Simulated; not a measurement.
**Squeezing and shearing random alloy of the zinc-blende GaAs-GaSb line, x = 0.125 (64 atoms)**

Aim: relax random alloy of the zinc-blende GaAs-GaSb line, x = 0.125 (64 atoms), then change its volume and shape to read moduli from the stress.

Program: an electronic-structure code. Level of theory: Kohn-Sham DFT, PBE, PAW (set soft_2), plane waves. Results are calculated unless marked as measured.

### Step 1. The starting structure

The cell holds 64 atoms: 32 Ga, 28 As and 4 Sb. Its edges and angles: a = 11.615 Å, b = 11.615 Å, c = 11.615 Å, α = 90.0°, β = 90.0°, γ = 90.0°. It derives from GaAs (zinc-blende GaAs-GaSb) and GaSb, repeated 2×2×2. Zinc-blende GaAs-GaSb: 64 atoms, 4 of 32 As sites given to Sb at random, cell and internal coordinates interpolated linearly between the end members (Vegard's rule); not relaxed, displaced by a Gaussian of 0.02 Å. Lattice constants are starting values near those of PBE.

Limits known from the start: Only the Γ point is sampled. The levels lack spin–orbit coupling, which is large for the heavy elements here.

### Step 2. Single point at the start

The forces at the start show how far the geometry lies from a minimum of this functional.

input.yaml

```yaml
crystal:
  lattice:
    - [11.615, 0.0, 0.0]
    - [0.0, 11.615, 0.0]
    - [0.0, 0.0, 11.615]
  atoms:
    - { symbol: Ga, position: [0.0028, 0.99895, 0.99909] }
    - { symbol: As, position: [0.12315, 0.12649, 0.12104] }
    - { symbol: Ga, position: [0.003, 0.24869, 0.25055] }
    - { symbol: As, position: [0.12457, 0.37752, 0.37145] }
    - { symbol: Ga, position: [0.24944, 0.99934, 0.25195] }
    - { symbol: As, position: [0.37311, 0.1247, 0.37349] }
    - { symbol: Ga, position: [0.25007, 0.251, 0.9981] }
    - { symbol: As, position: [0.37697, 0.37655, 0.12587] }
    - { symbol: Ga, position: [0.00155, 0.99882, 0.49979] }
    - { symbol: As, position: [0.12339, 0.12454, 0.62591] }
    - { symbol: Ga, position: [0.99881, 0.24932, 0.74882] }
    - { symbol: As, position: [0.12354, 0.37384, 0.87498] }
    - { symbol: Ga, position: [0.24808, 0.0004, 0.75286] }
    - { symbol: As, position: [0.37628, 0.12467, 0.87347] }
    - { symbol: Ga, position: [0.24871, 0.25291, 0.50009] }
    - { symbol: As, position: [0.3739, 0.37533, 0.62862] }
    - { symbol: Ga, position: [0.00021, 0.50106, 0.00052] }
    - { symbol: As, position: [0.12439, 0.62303, 0.1244] }
    - { symbol: Ga, position: [0.99964, 0.75101, 0.25144] }
    - { symbol: As, position: [0.1266, 0.87549, 0.37652] }
    - { symbol: Ga, position: [0.2487, 0.50216, 0.25088] }
    - { symbol: Sb, position: [0.37449, 0.62584, 0.37487] }
    - { symbol: Ga, position: [0.25195, 0.75262, 0.00376] }
    - { symbol: As, position: [0.3726, 0.87251, 0.12413] }
    - { symbol: Ga, position: [0.00028, 0.50151, 0.50054] }
    - { symbol: As, position: [0.12152, 0.62447, 0.62643] }
    - { symbol: Ga, position: [0.0004, 0.75131, 0.74962] }
    - { symbol: As, position: [0.12465, 0.87532, 0.87571] }
    - { symbol: Ga, position: [0.25034, 0.5002, 0.74885] }
    - { symbol: Sb, position: [0.37565, 0.62521, 0.87694] }
    - { symbol: Ga, position: [0.25206, 0.75032, 0.49935] }
    - { symbol: As, position: [0.3739, 0.87573, 0.62513] }
    - { symbol: Ga, position: [0.49941, 8.0e-05, 0.99893] }
    - { symbol: As, position: [0.6262, 0.12423, 0.12711] }
    - { symbol: Ga, position: [0.50069, 0.25102, 0.24811] }
    - { symbol: As, position: [0.62529, 0.37628, 0.37336] }
    - { symbol: Ga, position: [0.74954, 6.0e-05, 0.24764] }
    - { symbol: As, position: [0.87554, 0.12646, 0.37352] }
    - { symbol: Ga, position: [0.7506, 0.24774, 0.99993] }
    - { symbol: As, position: [0.87222, 0.37693, 0.1257] }
    - { symbol: Ga, position: [0.49996, 0.99867, 0.50219] }
    - { symbol: As, position: [0.62839, 0.1218, 0.62713] }
    - { symbol: Ga, position: [0.5028, 0.25058, 0.74793] }
    - { symbol: Sb, position: [0.62649, 0.37469, 0.87396] }
    - { symbol: Ga, position: [0.74788, 0.00095, 0.75137] }
    - { symbol: As, position: [0.87393, 0.1259, 0.87303] }
    - { symbol: Ga, position: [0.75138, 0.25008, 0.49968] }
    - { symbol: Sb, position: [0.87482, 0.3765, 0.62629] }
    - { symbol: Ga, position: [0.50091, 0.50024, 0.00013] }
    - { symbol: As, position: [0.62606, 0.6254, 0.12618] }
    - { symbol: Ga, position: [0.49947, 0.74581, 0.25179] }
    - { symbol: As, position: [0.62877, 0.87576, 0.37483] }
    - { symbol: Ga, position: [0.74977, 0.49979, 0.25003] }
    - { symbol: As, position: [0.87307, 0.62411, 0.37328] }
    - { symbol: Ga, position: [0.75043, 0.74949, 0.00085] }
    - { symbol: As, position: [0.8747, 0.8767, 0.12537] }
    - { symbol: Ga, position: [0.50377, 0.49673, 0.49889] }
    - { symbol: As, position: [0.62655, 0.62935, 0.62457] }
    - { symbol: Ga, position: [0.50008, 0.74961, 0.75229] }
    - { symbol: As, position: [0.62451, 0.87617, 0.87445] }
    - { symbol: Ga, position: [0.74781, 0.50054, 0.75087] }
    - { symbol: As, position: [0.87723, 0.62481, 0.87394] }
    - { symbol: Ga, position: [0.75097, 0.75041, 0.50048] }
    - { symbol: As, position: [0.87487, 0.877, 0.62564] }
kpoints:
  mp_grid: { grid: [1, 1, 1] }
hamiltonian:
  xc: pbe
scf:
  occupations: { method: fermi_dirac, width: 0.05 }
output:
  forces: true
```

On the command line:

```console
$ dft run input.yaml --threads 4 --pin off --max-ram 8192MiB --backend cpu --events-out ev --progress --plain --runs-dir out
```

Numbers of over 12 decimals in the logs are rounded to 6 here.

The program printed:

```text
Engine: dft, aarch64-unknown-linux-gnu
Pseudopotentials: kind: paw
Pseudopotential: Ga, paw, valence charge 13, recommended cutoff 420 eV (normal), Ga.paw
Pseudopotential: As, paw, valence charge 15, recommended cutoff 420 eV (normal), As.paw
Pseudopotential: Sb, paw, valence charge 15, recommended cutoff 420 eV (normal), Sb.paw
[... 5 lines on functional and potentials left out ...]
Crystal: 64 atoms, lattice volume = 1566.959 Å³
Basis set: ecut = 420 eV, 30647 PW (Γ), exchange–correlation on 160×160×160 points (8 copies of the dense FFT grid, shifted against one another)
Bands: 512, of which v1, the nominal top of the filled ones, is band 448 counted from 1 (447 counted from 0)
Symmetry: 1 space group operations
Space group: P1 (ITA 1), of the structure as read, at distance tolerance 1.2e-4 Å
k-points: 1
[... 7 lines on functional and potentials left out ...]
Initial density: superposition of atomic densities (neutral atoms: chi_scale 0, normalization atom), corrected by the library's trained network
Initial wavefunctions: pseudopotential atomic-orbital guess
Functional: x = pbe(κ = 0.804, μ = 0.219515), c = pbe(β = 0.066725)
SCF iter   1: F=—  HF=-282979.103224 eV  |F-HF|=—  |Δ(HF+E_count)|=         —  Δρ=1.07e-3  dr2=1.63e-2  ethr=1.77e-3  ⟨swp⟩=6.0  Hψ=1810  notcnv=0
preconditioner: auto → LDOS  [insulator: Δε(μ)=0.589 eV  Ē_g=13.614 eV  σ=0.050 eV  W_gap=0.58  n_scr=436 (ndim 8)  ℏωp=22.5 eV  f_vac=0.104  D(μ)=28.02/eV (n_scr^D=170)  ε∞_Penn≈3.7  β→1.0]
SCF iter   2: F=—  HF=-282979.073662 eV  |F-HF|=—  |Δ(HF+E_count)|=   2.96e-2  Δρ=9.81e-4  dr2=1.03e-2  ethr=1.82e-6  ⟨swp⟩=3.0  Hψ=1048  notcnv=0  defer=26
SCF iter   3: F=—  HF=-282979.066745 eV  |F-HF|=—  |Δ(HF+E_count)|=   6.92e-3  Δρ=2.02e-4  dr2=1.05e-3  ethr=1.15e-6  ⟨swp⟩=2.0  Hψ=908  notcnv=0  defer=26
SCF iter   4: F=—  HF=-282979.066095 eV  |F-HF|=—  |Δ(HF+E_count)|=   6.50e-4  Δρ=7.47e-5  dr2=2.52e-4  ethr=1.17e-7  ⟨swp⟩=2.0  Hψ=748  notcnv=0  defer=26
SCF iter   5: F=—  HF=-282979.066051 eV  |F-HF|=—  |Δ(HF+E_count)|=   4.40e-5  Δρ=3.47e-5  dr2=6.68e-5  ethr=2.81e-8  ⟨swp⟩=2.0  Hψ=908  notcnv=0  defer=26
SCF iter   6: F=—  HF=-282979.065978 eV  |F-HF|=—  |Δ(HF+E_count)|=   7.27e-5  Δρ=1.60e-5  dr2=9.57e-6  ethr=7.46e-9  ⟨swp⟩=2.0  Hψ=908  notcnv=0  defer=26
SCF iter   7: F=—  HF=-282979.065976 eV  |F-HF|=—  |Δ(HF+E_count)|=   1.71e-6  Δρ=5.32e-6  dr2=1.44e-6  ethr=1.07e-9  ⟨swp⟩=2.0  Hψ=908  notcnv=0  defer=26
SCF iter   8: F=—  HF=-282979.065976 eV  |F-HF|=—  |Δ(HF+E_count)|=   3.37e-7  Δρ=2.61e-6  dr2=1.97e-7  ethr=1.61e-10  ⟨swp⟩=2.0  Hψ=768  notcnv=0  defer=26
SCF iter   9: F=-282979.065976 eV  HF=-282979.065976 eV  |F-HF|=6.89e-8  |Δ(HF+E_count)|=   5.92e-8  Δρ=1.08e-6  dr2=7.30e-8  ethr=1.12e-11  ⟨swp⟩=4.0  Hψ=1503  notcnv=0
SCF 1 converged in 9 iterations: F = -282979.065976 eV  dr2 = 7.30e-8
  greatest PAW one-centre occupation: 0.999 electrons in one spin orbital (limit 2), on the As atom at site 23 (counted from 0), in its partial waves of l = 2
SCF converged after 9 iterations
Free energy (F): -282979.065976 eV
Harris-Foulkes:  -282979.065976 eV  (|F-HF|=6.89e-8)
Internal energy: -282978.854194 eV  (E = F + TS)
E sigma→0 (E₀):  -282978.960085 eV
Entropy (-TS):   -0.211781 eV (-3.309 meV/atom)
Fermi energy:    7.600883 eV
--- Per-component energies (eV) ---
  E_band       = -10237.715924
  E_kinetic    = 7414.880557
  E_local      = -127780.180777  (includes V_loc(G=0)·N_el)
  E_nonlocal   = -3724.563293
  E_hartree    = 63487.896781
  E_xc         = -4967.640118
  E_vxc        = -4440.491037  (∫ρ·V_xc dr)
  E_paw        = -133353.981788  (= ΣΔE_a)
  E_vpaw       = -8683.167551  (= ΣTr[D̂ρ^β])
  E_aug_tail   = -0.003691  (compensation charges beyond the density's cutoff)
  E_ewald      = -84055.261867
  E_smearing   = -0.211781  (= −TS)
  E_closure    = 0.000000  (closes the sum)
  Σ components = -282979.065976   (vs F -282979.065976, Δ=0.00e0)
--- Forces (eV/Å), atoms counted from 1 ---
  atom   1  Ga    -0.40920251     0.15245748    -0.04488784
  atom   2  As     0.34451624    -0.14227902     0.31706145
  atom   3  Ga    -0.34135530     0.19083677    -0.23738283
  atom   4  As     0.02290633    -0.08403798     0.33589354
  atom   5  Ga    -0.07166175     0.08463930    -0.36320679
  atom   6  As     0.24092617     0.17546259     0.22119997
  atom   7  Ga     0.15534260     0.00596174     0.06024008
  atom   8  As    -0.28545202    -0.04187858    -0.10588721
  atom   9  Ga    -0.18974879     0.15311453     0.01400120
  atom  10  As     0.16946400     0.08368814    -0.09630695
  atom  11  Ga     0.79779522    -0.71347187     0.83690031
  atom  12  As     0.07064044     0.12123126    -0.10927426
  atom  13  Ga     0.12168241     0.02844734    -0.20060327
  atom  14  As    -0.03754815     0.16200208     0.03226726
[...]
atom  63  Ga     0.18798872     0.09385163    -0.06356934
  atom  64  As    -0.01048537    -0.08142319    -0.00762138
  max |Σ_I F_I| component: 8.52e-6 eV/Å
```

It took 25 s on 4 threads of Arm Neoverse V1, shared host; peak memory 2.4 GiB; 99 s of CPU time.

The r.m.s. force at the start is 0.42 eV/Å.

### Step 3. Cell and atoms relaxed

The cell is relaxed with the atoms, since the starting lattice needn't suit this functional.

input.yaml

```yaml
crystal:
  lattice:
    - [11.615, 0.0, 0.0]
    - [0.0, 11.615, 0.0]
    - [0.0, 0.0, 11.615]
  atoms:
    [... the 64 atom lines of step 2 ...]
kpoints:
  mp_grid: { grid: [1, 1, 1] }
hamiltonian:
  xc: pbe
scf:
  occupations: { method: fermi_dirac, width: 0.05 }
output:
  forces: true
relax:
  f_tol: 0.05
  max_steps: 150
  cell: {}
```

The program printed:

```text
[...]
Crystal: 64 atoms, lattice volume = 1566.959 Å³
Basis set: ecut = 420 eV, 30647 PW (Γ), exchange–correlation on 160×160×160 points (8 copies of the dense FFT grid, shifted against one another)
Bands: 538, of which v1, the nominal top of the filled ones, is band 448 counted from 1 (447 counted from 0)
Symmetry: 1 space group operations
[...]
k-points: 1
[...]
SCF iter   1: F=—  HF=-282979.102190 eV  |F-HF|=—  |Δ(HF+E_count)|=         —  Δρ=1.06e-3  dr2=1.63e-2  ethr=1.77e-3  ⟨swp⟩=6.0  Hψ=1926  notcnv=0
[...]
SCF iter   9: F=-282979.065976 eV  HF=-282979.065976 eV  |F-HF|=6.81e-8  |Δ(HF+E_count)|=   5.79e-8  Δρ=1.08e-6  dr2=7.22e-8  ethr=1.12e-11  ⟨swp⟩=4.0  Hψ=1529  notcnv=0
SCF 1 converged in 9 iterations: F = -282979.065976 eV  dr2 = 7.22e-8
[...]
relax step   1: F+E_penalty+E_count = -282979.06597582 eV  Δ(F+E_penalty+E_count) = +0.000e0 eV  max|allowed force component| = 1.720e0 eV/Å  Δτ_max = 0.0000 Å  P = +1.144 GPa  Ω = 1566.959 Å³  (9 SCF iters, dr2 threshold 1.00e-7 eV, accepted)
[...]
relax step   2: F+E_penalty+E_count = -282980.63766501 eV  Δ(F+E_penalty+E_count) = -1.572e0 eV  max|allowed force component| = 2.504e-1 eV/Å  Δτ_max = 0.1997 Å  P = +0.233 GPa  Ω = 1594.343 Å³  energy of the carried Pulay correction = -5.372e-3 eV  (9 SCF iters, dr2 threshold 6.40e-6 eV, accepted)
[...]
relax step   3: F+E_penalty+E_count = -282980.73264134 eV  Δ(F+E_penalty+E_count) = -9.498e-2 eV  max|allowed force component| = 4.771e-2 eV/Å  Δτ_max = 0.0650 Å  P = +0.142 GPa  Ω = 1597.335 Å³  energy of the carried Pulay correction = -5.953e-3 eV  (7 SCF iters, dr2 threshold 3.92e-6 eV, accepted)
[...]
relax step   4: F+E_penalty+E_count = -282980.73601530 eV  Δ(F+E_penalty+E_count) = -3.374e-3 eV  max|allowed force component| = 2.203e-2 eV/Å  Δτ_max = 0.0137 Å  P = +0.004 GPa  Ω = 1601.361 Å³  energy of the carried Pulay correction = -6.734e-3 eV  (8 SCF iters, dr2 threshold 5.69e-8 eV, accepted)
[...]
relax step   5: F+E_penalty+E_count = -282980.73740803 eV  Δ(F+E_penalty+E_count) = -1.393e-3 eV  max|allowed force component| = 6.770e-3 eV/Å  Δτ_max = 0.0064 Å  P = -0.001 GPa  Ω = 1601.623 Å³  energy of the carried Pulay correction = -6.784e-3 eV  (10 SCF iters, accepted)
[...]
relax step   6: F+E_penalty+E_count = -282980.74382788 eV  Δ(F+E_penalty+E_count) = -6.420e-3 eV  max|allowed force component| = 6.768e-3 eV/Å  Δτ_max = 0.0000 Å  P = -0.003 GPa  Ω = 1601.623 Å³  stress off target by 1.77e-2 GPa  SCF on the basis re-selected at this cell (its energy is not comparable with the rows above)  (7 SCF iters)
basis re-selected at this cell: Δ(F+E_penalty+E_count) = -6.420e-3 eV, ΔP = -0.002 GPa vs the last step (what re-selecting the basis moved, of the pressure what is left beyond the Pulay correction that the steps carried, after the strain that the cell walked since its last selection, [...]
SCF converged after 7 iterations
Free energy (F): -282980.743828 eV
[...]
Internal energy: -282980.569766 eV  (E = F + TS)
E sigma→0 (E₀):  -282980.656797 eV
Entropy (-TS):   -0.174062 eV (-2.720 meV/atom)
Fermi energy:    7.304671 eV
[...]
--- Forces (eV/Å), atoms counted from 1 ---
  atom   1  Ga    -0.00182730     0.00065115     0.00230504
  atom   2  As     0.00024894    -0.00132231     0.00040240
  atom   3  Ga     0.00117978    -0.00090896     0.00150400
  atom   4  As    -0.00025697     0.00090841    -0.00044120
  atom   5  Ga    -0.00183997     0.00013164     0.00066455
  atom   6  As     0.00322125     0.00116146    -0.00072397
  atom   7  Ga    -0.00117624    -0.00232145    -0.00091451
  atom   8  As     0.00326110     0.00193920    -0.00037817
  atom   9  Ga    -0.00086202     0.00125885    -0.00011885
  atom  10  As     0.00039955     0.00087340     0.00081468
  atom  11  Ga    -0.00432718     0.00019535    -0.00198155
  atom  12  As     0.00057861     0.00288689     0.00168177
  atom  13  Ga    -0.00027682    -0.00105448     0.00041353
  atom  14  As     0.00139380     0.00247661     0.00030516
[...]
atom  63  Ga    -0.00108055     0.00027200    -0.00105499
  atom  64  As    -0.00188639     0.00363344     0.00048553
  max |Σ_I F_I| component: 1.93e-6 eV/Å
--- Stress (GPa, compression-positive) ---
        0.001995       0.011955       0.010039
        0.011955      -0.004260       0.007759
        0.010039       0.007759      -0.007294
  P = ⅓ Tr σ = -0.0032 GPa (-0.032 kbar)
--- Relaxed structure (5 steps of the walk, 5 accepted, 1 SCFs on fresh bases) ---
  F+E_penalty+E_count = -282980.74382788 eV   max|allowed force component| = 6.768e-3 eV/Å   (the final SCF, on the basis selected at the relaxed cell)
  cell:  # Å, volume = 1601.6225 Å³
    - [11.678711, 0.031537, 0.019132]
    - [0.031537, 11.705877, -0.0094828]
    - [0.019132, -0.0094828, 11.715637]
  atoms:
    - { symbol: Ga, position: [0.000460475, 0.999587, 1.002399] }
    - { symbol: As, position: [0.125262, 0.124683, 0.124946] }
    - { symbol: Ga, position: [-0.000520525, 0.249103, 0.250420] }
    - { symbol: As, position: [0.124479, 0.372502, 0.372568] }
[...]
- { symbol: As, position: [0.875548, 0.875567, 0.624440] }
```

The job ended after 2.9 min (4 threads; peak memory 2.5 GiB; 11 min of CPU time).

The relaxation converged after 5 steps, with a largest force component of 0.0068 eV/Å.

[end of part 1 of 3]

[Logs are printed without paths, hosts, clocks, repeated set-up lines and the standing remarks that a program may print on its own settings, such as how far it seeks lower states.]

[Hosts, paths, dates, database ids (printed as entryN), source tags and the programs' standing remarks are cut or masked in the printed files.]
